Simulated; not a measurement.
# Interface layers in Mg/MoSe2/Mg, part 2 of 7

What does a monolayer at the interface do to tunnelling in Mg/MoSe2/Mg? Both electrodes are Mg hcp(0001); the barrier is MoSe2 2H layers (two layers in the relaxed core). In the first transport cell, after relaxation, the nearest pair of electrode and barrier is Mg–Se at 2.71 Å, along the normal, at the lower face and Mg–Se at 2.70 Å, along the normal, at the upper one. Added layers are forced onto the same net, whatever their own spacing. All share a net of side 3.3 Å, which strains the lower electrode by +3.5 % and the barrier by +0.0 %, against typed lattice constants near PBE's. The first steps treat the bulk electrodes alone.

PBE+D3(BJ) DFT, plane waves, PAW files (the session's first sound run).

So far: The structure; Layer spacing of the electrode.

### Step 3. Relaxation, 14 atoms

System of this step: Mg/MoSe2/Mg. The cell holds 14 atoms: 8 Mg, 4 Se and 2 Mo. Its edges and angles: a = 3.300 Å, b = 3.300 Å, c = 46.834 Å, α = 90.0°, β = 90.0°, γ = 120.0°. Vacuum lies along c.

The starting distances are typed guesses, too rough for a quantity that is exponential in distance. A short slab in vacuum serves: only the barrier and the layers next to it are taken over, and later cells can add or drop layers in the barrier's middle. The dipole correction removes the field that unlike faces would set up across the vacuum. Dispersion is added because the sheets are held by van der Waals forces.

input.yaml reads:

```yaml
crystal:
  lattice:
    - [3.3, 0.0, 0.0]
    - [-1.65, 2.8578838325, 0.0]
    - [0.0, 0.0, 46.8341724138]
  atoms:
    - { symbol: Mg, position: [0.33333333, 0.66666667, 0.170815445] }
    - { symbol: Mg, position: [0.0, 0.0, 0.2248862642] }
    - { symbol: Mg, position: [0.33333333, 0.66666667, 0.2789570834] }
    - { symbol: Mg, position: [0.0, 0.0, 0.3330279026] }
    - { symbol: Se, position: [0.0, 0.0, 0.3949485014] }
    - { symbol: Mo, position: [0.66666667, 0.33333333, 0.4306062255] }
    - { symbol: Se, position: [0.0, 0.0, 0.4662639496] }
    - { symbol: Se, position: [0.66666667, 0.33333333, 0.5337360504] }
    - { symbol: Mo, position: [0.0, 0.0, 0.5693937745] }
    - { symbol: Se, position: [0.66666667, 0.33333333, 0.6050514986] }
    - { symbol: Mg, position: [0.66666667, 0.33333333, 0.6669720974] }
    - { symbol: Mg, position: [0.0, 0.0, 0.7210429166] }
    - { symbol: Mg, position: [0.66666667, 0.33333333, 0.7751137358] }
    - { symbol: Mg, position: [0.0, 0.0, 0.829184555] }
kpoints:
  mp_grid: { grid: [8, 8, 1] }
scf:
  occupations: { method: fermi_dirac, width: 0.1 }
  max_iter: 150
hamiltonian:
  xc: pbe
  dispersion: d3bj
efield:
  axis: 3
  dipole_correction: true
relax:
  f_tol: 0.04
  max_steps: 60
output:
  forces: true
```

Command:

```console
$ dft run input.yaml --threads 4 --pin off --max-ram 10240MiB --backend cpu --events-out ev --progress --plain --runs-dir out
```

Numbers of over 12 decimals in the logs are rounded to 6 here.

What it wrote:

```text
[...]
Crystal: 14 atoms, lattice volume = 441.694 Å³
Basis set: ecut = 420 eV, 8785 PW (Γ), exchange–correlation on 48×48×640 points (8 copies of the dense FFT grid, shifted against one another)
Bands: 104, of which v1, the nominal top of the filled ones, is band 86 counted from 1 (85 counted from 0)
Symmetry: 6 space group operations
[...]
k-points: 10 of 64 (time reversal used)
[...]
SCF iter   1: F=—  HF=-47186.737329 eV  |F-HF|=—  |Δ(HF+E_count)|=         —  Δρ=4.94e-3  dr2=5.90e0  ethr=1.77e-3  p=-0.000 e·Å  D=-1.99e-4 V/Å  ΔV_dip=0.01 eV  dr2_dipole=7.94e-3  V_vac-E_F(+/−)=3.54/3.53 eV  ⟨swp⟩=7.8  Hψ=4653  notcnv=0  defer=4
efield: sawtooth ramp at fractional position 0.9500 (placed from the atoms, in the widest stretch of the axis that holds none; the zero of the levels goes with the place), width 0.1000; the density the first Hamiltonian is built on has a dipole p = -0.000 e·Å; the dipole correction subtracts the counter field D = -1.99e-4 V/Å, which shifts the + side's vacuum level by +0.01 eV against the − side's; the planar-averaged density in the ramp window peaks in size at 5.0e-5 e/Å³
[...]
SCF iter   2: F=—  HF=-47186.722401 eV  |F-HF|=—  |Δ(HF+E_count)|=   1.49e-2  Δρ=8.79e-3  dr2=4.45e0  ethr=1.77e-3  p=-0.000 e·Å  D=-6.17e-5 V/Å  ΔV_dip=0.00 eV  dr2_dipole=1.55e-3  V_vac-E_F(+/−)=3.76/3.76 eV  ⟨swp⟩=2.2  Hψ=1353  notcnv=0  defer=10
[...]
SCF iter   8: F=-47186.583982 eV  HF=-47186.583983 eV  |F-HF|=1.60e-6  |Δ(HF+E_count)|=   5.60e-6  Δρ=7.84e-6  dr2=1.41e-6  ethr=2.33e-8  p=-0.000 e·Å  D=-1.68e-5 V/Å  ΔV_dip=0.00 eV  dr2_dipole=2.16e-7  V_vac-E_F(+/−)=3.62/3.62 eV  ⟨swp⟩=3.0  Hψ=3573  notcnv=0
WARN: efield: at this solve's end the planar-averaged density reaches 2.45e-5 e/Å³ inside the ramp window [0.9286, 0.0714] (bound 1e-5 e/Å³); the window's nearer edge stands 4.66 Å from this solve's nearest atom along the axis. Its work functions, free energy, forces, stress, dipole, levels and responses can be off, and this figure does not tell by how much. A short vacuum, a low `basis.ecutwfc` or `basis.ecutrho_ratio` and negative occupations (`scf.occupations.method`) can put density there. See the manual's quickstart, § The vacuum guard
SCF 1 converged in 8 iterations: F = -47186.583982 eV  dr2 = 1.41e-6
[...]
relax step   1: F+E_penalty+E_count = -47186.58398163 eV  Δ(F+E_penalty+E_count) = +0.000e0 eV  max|allowed force component| = 2.915e-1 eV/Å  Δτ_max = 0.0000 Å  (8 SCF iters, dr2 threshold 4.00e-5 eV, accepted)
[...]
SCF iter   1: F=—  HF=-47186.632676 eV  |F-HF|=—  |Δ(HF+E_count)|=         —  Δρ=2.62e-3  dr2=2.29e-1  ethr=1.58e-4  p=-0.000 e·Å  D=-1.68e-5 V/Å  ΔV_dip=0.00 eV  dr2_dipole=1.81e-4  V_vac-E_F(+/−)=3.60/3.60 eV  ⟨swp⟩=1.0  Hψ=3808  notcnv=0  defer=11
efield: sawtooth ramp at fractional position 0.9500 (handed on by an earlier solve), width 0.1000; the density the first Hamiltonian is built on has a dipole p = -0.000 e·Å; the dipole correction subtracts the counter field D = -1.68e-5 V/Å, which shifts the + side's vacuum level by +0.00 eV against the − side's; the planar-averaged density in the ramp window peaks in size at 1.6e-5 e/Å³
[...]
SCF iter   2: F=—  HF=-47186.637178 eV  |F-HF|=—  |Δ(HF+E_count)|=   4.50e-3  Δρ=9.66e-4  dr2=1.43e-2  ethr=1.33e-4  p=0.000 e·Å  D=2.97e-5 V/Å  ΔV_dip=-0.00 eV  dr2_dipole=6.93e-5  V_vac-E_F(+/−)=3.55/3.56 eV  ⟨swp⟩=1.9  Hψ=1145  notcnv=0  defer=11
[...]
SCF iter   6: F=-47186.636159 eV  HF=-47186.636162 eV  |F-HF|=3.31e-6  |Δ(HF+E_count)|=   3.23e-6  Δρ=1.55e-5  dr2=5.24e-6  ethr=3.09e-9  p=0.000 e·Å  D=3.28e-6 V/Å  ΔV_dip=-0.00 eV  dr2_dipole=5.95e-10  V_vac-E_F(+/−)=3.58/3.58 eV  ⟨swp⟩=5.0  Hψ=3833  notcnv=0
[...]
SCF 2 converged in 6 iterations: F = -47186.636159 eV  dr2 = 5.24e-6
[...]
relax step   2: F+E_penalty+E_count = -47186.63615873 eV  Δ(F+E_penalty+E_count) = -5.218e-2 eV  max|allowed force component| = 9.367e-2 eV/Å  Δτ_max = 0.1947 Å  (6 SCF iters, dr2 threshold 5.31e-6 eV, accepted)
SCF iter   1: F=—  HF=-47186.642890 eV  |F-HF|=—  |Δ(HF+E_count)|=         —  Δρ=3.34e-3  dr2=2.59e-1  ethr=1.59e-3  p=0.000 e·Å  D=3.45e-6 V/Å  ΔV_dip=-0.00 eV  dr2_dipole=3.18e-4  V_vac-E_F(+/−)=3.56/3.56 eV  ⟨swp⟩=5.1  Hψ=2699  notcnv=0  defer=8
[...]
SCF iter   9: F=-47186.643608 eV  HF=-47186.643608 eV  |F-HF|=2.91e-9  |Δ(HF+E_count)|=   3.52e-8  Δρ=9.88e-7  dr2=1.32e-8  ethr=5.81e-11  p=0.000 e·Å  D=4.98e-6 V/Å  ΔV_dip=-0.00 eV  dr2_dipole=8.10e-11  V_vac-E_F(+/−)=3.56/3.56 eV  ⟨swp⟩=5.0  Hψ=3618  notcnv=0
SCF 3 converged in 9 iterations: F = -47186.643608 eV  dr2 = 1.32e-8
relax step   3: F+E_penalty+E_count = -47186.64360825 eV  Δ(F+E_penalty+E_count) = -7.450e-3 eV  max|allowed force component| = 1.800e-1 eV/Å  Δτ_max = 0.1950 Å  (9 SCF iters, accepted)
[...]
relax step   4: F+E_penalty+E_count = -47186.66094972 eV  Δ(F+E_penalty+E_count) = -1.734e-2 eV  max|allowed force component| = 6.889e-2 eV/Å  Δτ_max = 0.1247 Å  (7 SCF iters, dr2 threshold 3.35e-6 eV, accepted)
[...]
relax step   5: F+E_penalty+E_count = -47186.66161324 eV  Δ(F+E_penalty+E_count) = -6.635e-4 eV  max|allowed force component| = 1.390e-1 eV/Å  Δτ_max = 0.0268 Å  (6 SCF iters, accepted)
[...]
relax step   6: F+E_penalty+E_count = -47186.66284383 eV  Δ(F+E_penalty+E_count) = -1.231e-3 eV  max|allowed force component| = 2.575e-3 eV/Å  Δτ_max = 0.0114 Å  (5 SCF iters, dr2 threshold 2.83e-6 eV, accepted)
[...]
SCF iter   3: F=-47186.662844 eV  HF=-47186.662844 eV  |F-HF|=2.07e-8  |Δ(HF+E_count)|=   2.55e-7  Δρ=1.52e-6  dr2=3.23e-8  ethr=5.81e-11  p=0.000 e·Å  D=6.18e-6 V/Å  ΔV_dip=-0.00 eV  dr2_dipole=2.41e-11  V_vac-E_F(+/−)=3.56/3.56 eV  ⟨swp⟩=3.0  Hψ=4272  notcnv=0
SCF 7 converged in 3 iterations: F = -47186.662844 eV  dr2 = 3.23e-8
relax step   7: F+E_penalty+E_count = -47186.66284421 eV  Δ(F+E_penalty+E_count) = -3.865e-7 eV  max|allowed force component| = 2.657e-3 eV/Å  Δτ_max = 0.0000 Å  (3 SCF iters, accepted)
SCF converged after 3 iterations
Free energy (F): -47186.662844 eV
[...]
Internal energy: -47186.509412 eV  (E = F + TS)
E sigma→0 (E₀):  -47186.586128 eV
Entropy (-TS):   -0.153433 eV (-10.959 meV/atom)
Fermi energy:    5.002939 eV
Dipole field:    D = 0.000002 V/Å  (p = 0.000004 e·Å, saw-weighted, corrected)
Work function:   Φ+ = 3.5566 eV   Φ− = 3.5566 eV
Levels:          The Fermi level and band energies are counted from a zero that moves with the ramp; work functions are not
[...]
--- Forces (eV/Å), atoms counted from 1 ---
  atom   1  Mg    -0.00000000     0.00000000    -0.00080940
  atom   2  Mg     0.00000000    -0.00000000    -0.00045876
  atom   3  Mg    -0.00000000     0.00000000    -0.00045086
  atom   4  Mg     0.00000000    -0.00000000    -0.00221049
  atom   5  Se    -0.00000000     0.00000000     0.00055882
  atom   6  Mo    -0.00000000    -0.00000000     0.00087630
  atom   7  Se    -0.00000000     0.00000000    -0.00265699
  atom   8  Se     0.00000000    -0.00000000     0.00257108
  atom   9  Mo     0.00000000    -0.00000000    -0.00116106
  atom  10  Se     0.00000000    -0.00000000    -0.00010038
  atom  11  Mg     0.00000000    -0.00000000     0.00210266
  atom  12  Mg    -0.00000000     0.00000000     0.00045538
  atom  13  Mg     0.00000000    -0.00000000     0.00040494
  atom  14  Mg    -0.00000000     0.00000000     0.00087714
  max |Σ_I F_I| component: 1.61e-6 eV/Å
--- Relaxed structure (7 steps of the walk, 7 accepted, 0 SCFs on fresh bases) ---
  F+E_penalty+E_count = -47186.66284421 eV   max|allowed force component| = 2.657e-3 eV/Å
  atoms:
    - { symbol: Mg, position: [0.333333, 0.666667, 0.180540] }
    - { symbol: Mg, position: [-4.254750756778497e-17, 3.700743422310361e-17, 0.233935] }
    - { symbol: Mg, position: [0.333333, 0.666667, 0.286776] }
    - { symbol: Mg, position: [-3.902079311208268e-17, 3.700743422310361e-17, 0.338719] }
    - { symbol: Se, position: [-3.4694235082004185e-17, 3.7007434223103615e-17, 0.396521] }
    - { symbol: Mo, position: [0.666667, 0.333333, 0.432353] }
[...]
- { symbol: Se, position: [0.666667, 0.333333, 0.532045] }
    - { symbol: Mo, position: [-3.1248197564858844e-17, 3.700743422310361e-17, 0.567686] }
    - { symbol: Se, position: [0.666667, 0.333333, 0.603540] }
    - { symbol: Mg, position: [0.666667, 0.333333, 0.661278] }
    - { symbol: Mg, position: [-2.4769606665358523e-17, 3.70074342231036e-17, 0.713167] }
    - { symbol: Mg, position: [0.666667, 0.333333, 0.766021] }
    - { symbol: Mg, position: [-2.2779787264018185e-17, 3.700743422310361e-17, 0.819415] }
```

Elapsed: 44 s, on 4 threads of Arm Neoverse V2, shared host; peak memory 1.3 GiB; 2.9 min of CPU time.

The steps of the relaxation:

```
step  energy less that of the first step (eV)  largest force component (eV/Å)
   1                                   0.0000                          0.2915
   2                                  -0.0522                          0.0937
   3                                  -0.0596                          0.1800
   4                                  -0.0770                          0.0689
   5                                  -0.0776                          0.1390
   6                                  -0.0789                          0.0026
   7                                  -0.0789                          0.0027
```

Forces are held to the 6 operations that the run works with; a distortion that breaks them can't arise in this run.

The atoms that moved most (Å):

```csv
atom,dx,dy,dz,length
Mg14,0.000,0.000,-0.458,0.458
Mg1,0.000,0.000,0.455,0.455
Mg13,0.000,0.000,-0.426,0.426
Mg2,0.000,0.000,0.424,0.424
Mg12,0.000,0.000,-0.369,0.369
Mg3,0.000,0.000,0.366,0.366
Mg11,0.000,0.000,-0.267,0.267
Mg4,0.000,0.000,0.267,0.267
```

This step gave:

| Item | Value |
| --- | --- |
| free energy | -47186.6628 eV |
| Fermi energy | 5.003 eV |

The largest force component on a free atom ends at 0.0027 eV/Å. At one or more of this run's solves the program warned of density in the dipole ramp over its bound, where dipole, forces and levels can be off.

[end of part 2 of 7]

[Logs are printed without paths, hosts, clocks, repeated set-up lines and the standing remarks that a program may print on its own settings, such as how far it seeks lower states.]

[Hosts, paths, dates, database ids (printed as entryN), source tags and the programs' standing remarks are cut or masked in the printed files.]
